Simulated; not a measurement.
# Offsets and T(E) for SnS2/ZnCl2, part 4 of 4

Wanted: offsets, T(E) and decay with thickness for SnS2/ZnCl2. The lead is SnS2 1T layers and the layer set into it ZnCl2 1T layers, on a common net of side 3.68 Å (+0.0 % and +2.2 % against typed lattice constants near PBE's). Layer spacings come from each crystal relaxed along the normal on that net, and the joins take the mean spacing. The first steps treat the bulk crystals alone.

PBE+D3(BJ) DFT, plane waves, PAW files (the session's first sound run).

So far. Step 8 (Aligning the bands): The valence offset is -1.48 eV. Inside the windows the averaged potential varies by 0.011 eV at most, within the program's limit of 0.03 eV. By hand: the valence edge lies +1.356 eV from the mean potential in the first crystal and -0.295 eV in the second, and the means differ by +0.173 eV across the join, so the offset is (-0.295) − (+1.356) + (+0.173) = -1.478 eV. Step 10 (Relaxing the interfaces): The largest force component on a free atom ends at 0.012 eV/Å.

## Step 11: T(E) with relaxed joins

This step: PBE DFT, plane waves, PAW files; ballistic transmission by layer matching, the first crystal as both leads.

T(E) again on the relaxed positions.

Input file input.yaml:

```yaml
crystal:
  lattice:
    - [3.68, 0.0, 0.0]
    - [-1.84, 3.1869734859, 0.0]
    - [0.0, 0.0, 34.5715212406]
  atoms:
    - { symbol: S, position: [0.3333333333, 0.6666666667, 0.0010481471] }
    - { symbol: Sn, position: [0.0, 0.0, 0.0436624062] }
    - { symbol: S, position: [0.6666666667, 0.3333333333, 0.0862970495] }
    - { symbol: S, position: [0.3333333333, 0.6666666667, 0.1675325844] }
    - { symbol: Sn, position: [0.0, 0.0, 0.2101835783] }
    - { symbol: S, position: [0.6666666667, 0.3333333333, 0.2528345722] }
    - { symbol: S, position: [0.3333333333, 0.6666666667, 0.3350651688] }
    - { symbol: Sn, position: [0.0, 0.0, 0.3777161627] }
    - { symbol: S, position: [0.6666666667, 0.3333333333, 0.4203671566] }
    - { symbol: S, position: [0.3333333333, 0.6666666667, 0.5016026915] }
    - { symbol: Sn, position: [0.0, 0.0, 0.5442373347] }
    - { symbol: S, position: [0.6666666667, 0.3333333333, 0.5868515939] }
    - { symbol: Cl, position: [0.3333333333, 0.6666666667, 0.6736640837] }
    - { symbol: Zn, position: [0.0, 0.0, 0.711816085] }
    - { symbol: Cl, position: [0.6666666667, 0.3333333333, 0.7500011691] }
    - { symbol: Cl, position: [0.3333333333, 0.6666666667, 0.8378985719] }
    - { symbol: Zn, position: [0.0, 0.0, 0.876083656] }
    - { symbol: Cl, position: [0.6666666667, 0.3333333333, 0.9142356572] }
kpoints:
  mp_grid: { grid: [8, 8, 1] }
scf:
  occupations: { method: fermi_dirac, width: 0.02585 }
  max_iter: 120
hamiltonian:
  xc: pbe
output:
  eigenvalues: true
  dos: null
  transmission:
    leads: [[4, 7]]
    kpoints: [[0.0, 0.0], [0.0, 0.4479]]
    e_range: [-2.1, 2.6]
    de: 0.06
  write_potential: true
  write_density: true
  volumetric_format: npy
checkpoint:
  write: relaxed.run
  compress: false
  write_wavefunctions: false
```

Command:

```sh
dft run input.yaml --threads 4 --pin off --max-ram 10240MiB --backend cpu --events-out ev --progress --plain --runs-dir out
```

Numbers of over 12 decimals in the logs are rounded to 6 here.

Log:

```text
[...]
Crystal: 18 atoms, lattice volume = 405.457 Å³
Basis set: ecut = 420 eV, 7927 PW (Γ)
Bands: 96, of which v1, the nominal top of the filled ones, is band 78 counted from 1 (77 counted from 0)
Symmetry: 12 space group operations
[...]
k-points: 10 of 64
[...]
SCF iter   1: F=—  HF=-42280.135942 eV  |F-HF|=—  |Δ(HF+E_count)|=         —  Δρ=1.20e-3  dr2=1.65e-2  ethr=1.77e-3  ⟨swp⟩=6.7  Hψ=4040  notcnv=0  defer=31
[...]
SCF iter   9: F=-42280.132256 eV  HF=-42280.132256 eV  |F-HF|=6.35e-8  |Δ(HF+E_count)|=   1.75e-8  Δρ=3.47e-6  dr2=4.54e-8  ethr=6.41e-11  ⟨swp⟩=10.3  Hψ=3837  notcnv=0
SCF 1 converged in 9 iterations: F = -42280.132256 eV  dr2 = 4.54e-8
[...]
transmission: 12 of 94 steps passed
transmission: 20 of 94 steps passed
[...]
transmission: 94 of 94 steps passed
SCF converged after 9 iterations
Free energy (F): -42280.132256 eV
[...]
Internal energy: -42280.132256 eV  (E = F + TS)
E sigma→0 (E₀):  -42280.132256 eV
Fermi energy:    6.402529 eV
[...]
--- Band table (eV; the first three rows and the last of 10) ---
  k-point 0: bands = [... 74 lower, 5.3864, 5.4214, 5.4214, 5.6296, 7.5514, 7.8943, 8.2137, 8.5677, ... 14 higher]
  k-point 1: bands = [... 74 lower, 5.4170, 5.4921, 5.5405, 5.6897, 8.2661, 8.3461, 8.4587, 8.5574, ... 14 higher]
  k-point 2: bands = [... 74 lower, 5.3419, 5.4494, 5.5239, 5.5713, 7.7690, 7.9451, 8.1634, 8.3204, ... 14 higher]
  k-point 9: bands = [... 74 lower, 5.0029, 5.1323, 5.2819, 5.3887, 7.7165, 7.9413, 8.2276, 8.4437, ... 14 higher]
--- Transmission ---
  basis      : 109 plane waves across, 47 finite elements along
  points     : 2, as listed
[...]
channels       : 0.000000e0 a spin
[...]
slowest decay  : 0.1273 /Å at (0.0000, 0.0000)
  junction   : crystal 0 to crystal 0, 10.16 to 38.94 Å
    transmission   : 0.000000e0 a spin
[...]
```

The job ended after 13 s (4 threads of Intel Xeon Platinum 8259CL at 2.50GHz (Skylake/Cascade Lake), shared host; peak memory 1.4 GiB; 51 s of CPU time).

The run converged, but its result is set aside: the leads' potential steps by 192 meV from one period to the next, far too much for a lead.

## Step 12: Band offsets on the relaxed joins

This step: Band offsets by the line-up of averaged potentials, PBE DFT, plane waves, PAW files.

The spacings at the joins set the interface dipole, so the alignment is repeated on the relaxed stack.

Input file align.yaml:

```yaml
offset:
  left: { bulk: { run: SnS2.run }, window: [6.31, 14.068], period: 5.7919 }
  right: { bulk: { run: ZnCl2.run }, window: [24.646, 30.349], period: 5.702 }
  interface: { run: relaxed.run, axis: 3 }
```

Command:

```sh
dft align-bands align.yaml -- --threads 4 --pin off
```

Log:

```text
valence offset -1.491 eV, conduction offset +1.175 eV (right less left)
[...]
line-up +0.1600 eV
  of the cell's run: the potential's macroscopic average varies by 0.0517 eV from 6.310 to 14.068 Å, more than 0.03 eV: the crystal is too thin there to have an interior, or the window reaches out of it, or the period is not the layers'; the potential's macroscopic average varies by 0.0447 eV from 24.646 to 30.349 Å, more than 0.03 eV: the crystal is too thin there to have an interior, or the window reaches out of it, or the period is not the layers'
```

It took 0.09 s on 4 threads.

Numbers from this step:

| Item | Value |
| --- | --- |
| valence-band offset | -1.491 eV |
| conduction-band offset | 1.175 eV |
| line-up of the mean potentials | 0.1600 eV |
| climb of the potential across the left window | -0.003584 eV |
| climb of the potential across the right window | -0.001889 eV |

The valence offset is -1.49 eV. The program warns that the averaged potential varies by up to 0.052 eV inside a window, over its limit of 0.03 eV, so these middles are not quite bulk-like. By hand: the valence edge lies +1.356 eV from the mean potential in the first crystal and -0.295 eV in the second, and the means differ by +0.160 eV across the join, so the offset is (-0.295) − (+1.356) + (+0.160) = -1.491 eV.

## Step 13: The same cell, other settings

This step: PBE DFT, plane waves, PAW files; ballistic transmission by layer matching, the first crystal as both leads; changed: output.transmission.e_range = [-0.1, 0.1], output.transmission.de = 0.05.

System of this step: SnS2 (12) / ZnCl2 (3). The cell holds 15 atoms: 8 S, 4 Sn, 2 Cl and 1 Zn. Its edges and angles: a = 3.680 Å, b = 3.680 Å, c = 28.869 Å, α = 90.0°, β = 90.0°, γ = 120.0°. Regions: 0: SnS2, 12 atoms (8 S and 4 Sn); 1: ZnCl2, 3 atoms (2 Cl and 1 Zn). The structure's axis is c.

This run repeats an earlier one, its twin (the barrier run, SnS2 12 / ZnCl2 3), with two settings changed (output.transmission.e_range, output.transmission.de; files written aside). It is meant to test what the energy window and step decide. Where the input is shown as a difference, that is against the step before, not the twin.

Input file input.yaml:

```yaml
crystal:
  lattice:
    - [3.68, 0.0, 0.0]
    - [-1.84, 3.1869734859, 0.0]
    - [0.0, 0.0, 28.8694732213]
  atoms:
    - { symbol: S, position: [0.3333333333, 0.6666666667, 0.0] }
    - { symbol: Sn, position: [0.0, 0.0, 0.0510750484] }
    - { symbol: S, position: [0.6666666667, 0.3333333333, 0.1021500967] }
    - { symbol: S, position: [0.3333333333, 0.6666666667, 0.2006221678] }
    - { symbol: Sn, position: [0.0, 0.0, 0.2516972161] }
    - { symbol: S, position: [0.6666666667, 0.3333333333, 0.3027722645] }
    - { symbol: S, position: [0.3333333333, 0.6666666667, 0.4012443356] }
    - { symbol: Sn, position: [0.0, 0.0, 0.4523193839] }
    - { symbol: S, position: [0.6666666667, 0.3333333333, 0.5033944323] }
    - { symbol: S, position: [0.3333333333, 0.6666666667, 0.6018665034] }
    - { symbol: Sn, position: [0.0, 0.0, 0.6529415517] }
    - { symbol: S, position: [0.6666666667, 0.3333333333, 0.7040166001] }
    - { symbol: Cl, position: [0.3333333333, 0.6666666667, 0.8061968052] }
    - { symbol: Zn, position: [0.0, 0.0, 0.8520083] }
    - { symbol: Cl, position: [0.6666666667, 0.3333333333, 0.8978197948] }
kpoints:
  mp_grid: { grid: [8, 8, 1] }
scf:
  occupations: { method: fermi_dirac, width: 0.02585 }
  max_iter: 120
hamiltonian:
  xc: pbe
output:
  eigenvalues: true
  transmission:
    leads: [[4, 7]]
    kpoints: [[0.0, 0.0], [0.0, 0.4479]]
    e_range: [-0.1, 0.1]
    de: 0.05
  write_potential: true
  write_density: true
  volumetric_format: npy
```

Command:

```sh
dft run input.yaml --threads 4 --pin off --max-ram 10240MiB --backend cpu --events-out ev --progress --plain --runs-dir out
```

Log:

```text
[...]
Crystal: 15 atoms, lattice volume = 338.583 Å³
Basis set: ecut = 420 eV, 6589 PW (Γ)
Bands: 80, of which v1, the nominal top of the filled ones, is band 65 counted from 1 (64 counted from 0)
Symmetry: 12 space group operations
[...]
k-points: 10 of 64
[...]
SCF iter   1: F=—  HF=-36798.897790 eV  |F-HF|=—  |Δ(HF+E_count)|=         —  Δρ=1.22e-3  dr2=1.52e-2  ethr=1.77e-3  ⟨swp⟩=6.7  Hψ=3344  notcnv=0  defer=11
[...]
SCF iter   9: F=-36798.894081 eV  HF=-36798.894081 eV  |F-HF|=7.13e-8  |Δ(HF+E_count)|=   6.40e-9  Δρ=3.97e-6  dr2=4.49e-8  ethr=7.69e-11  ⟨swp⟩=9.9  Hψ=2855  notcnv=0
SCF 1 converged in 9 iterations: F = -36798.894081 eV  dr2 = 4.49e-8
[...]
transmission: 16 of 74 steps passed
transmission: 24 of 74 steps passed
[...]
transmission: 74 of 74 steps passed
SCF converged after 9 iterations
Free energy (F): -36798.894081 eV
[...]
Internal energy: -36798.894081 eV  (E = F + TS)
E sigma→0 (E₀):  -36798.894081 eV
Fermi energy:    6.745081 eV
[...]
--- Band table (eV; the first three rows and the last of 10) ---
  k-point 0: bands = [... 61 lower, 5.7304, 5.7643, 5.7643, 5.9904, 7.8717, 8.2955, 8.5388, 8.9259, ... 11 higher]
  k-point 1: bands = [... 61 lower, 5.7667, 5.8345, 5.8829, 6.0262, 8.6065, 8.6889, 8.8120, 8.8968, ... 11 higher]
  k-point 2: bands = [... 61 lower, 5.6882, 5.7914, 5.8643, 5.9012, 8.1232, 8.2874, 8.5059, 8.6545, ... 11 higher]
  k-point 9: bands = [... 61 lower, 5.3360, 5.4560, 5.6221, 5.7233, 8.0660, 8.3002, 8.5491, 8.7825, ... 11 higher]
--- Transmission ---
  basis      : 109 plane waves across, 37 finite elements along
  points     : 2, as listed
[...]
channels       : 0.000000e0 a spin
    conductance    : none, crystal 0 has no channel at the energies, or these end too early or step too widely for 300 K: set another output.transmission.e_range or a lower de, or, where they end at an eighth of basis.ecutwfc, a higher one
    slowest decay  : 0.1274 /Å at (0.0000, 0.0000)
  junction   : crystal 0 to crystal 0, 10.16 to 33.24 Å
    transmission   : 0.000000e0 a spin
[...]
```

Run time: 5.7 s. Hardware: 4 threads; peak memory 1.1 GiB.

This step gave:

- free energy: -36798.8941 eV
- Fermi energy: 6.745 eV
- potential step in the lower lead: 40.3 meV

One spin. The transmission, mean over the listed wavevectors stays at 0 for energy from -0.1 to 0.1 eV.

## Step 14: Summary of results

* valence-band offset (barrier less lead): -1.48 eV
* conduction-band offset (barrier less lead): 1.19 eV
* valence-band offset, relaxed joins: -1.49 eV
* conduction-band offset, relaxed joins: 1.18 eV

What this shows: On joins as laid the valence offset is -1.48 eV and the conduction offset +1.19 eV. The second crystal's gap straddles the lead's (type I), so it is a barrier for electrons and for holes. The offsets join the lowest edges, whatever their valley, so carriers of one wavevector can meet a higher barrier. On relaxed joins the offsets are -1.49 and +1.18 eV, of the same type. A semilocal functional narrows gaps, and that error enters the offsets. The transmission is the mean over the listed wavevectors alone, without spin-orbit coupling.

[Logs are printed without paths, hosts, clocks, repeated set-up lines and the standing remarks that a program may print on its own settings, such as how far it seeks lower states.]

[Hosts, paths, dates, database ids (printed as entryN), source tags and the programs' standing remarks are cut or masked in the printed files.]
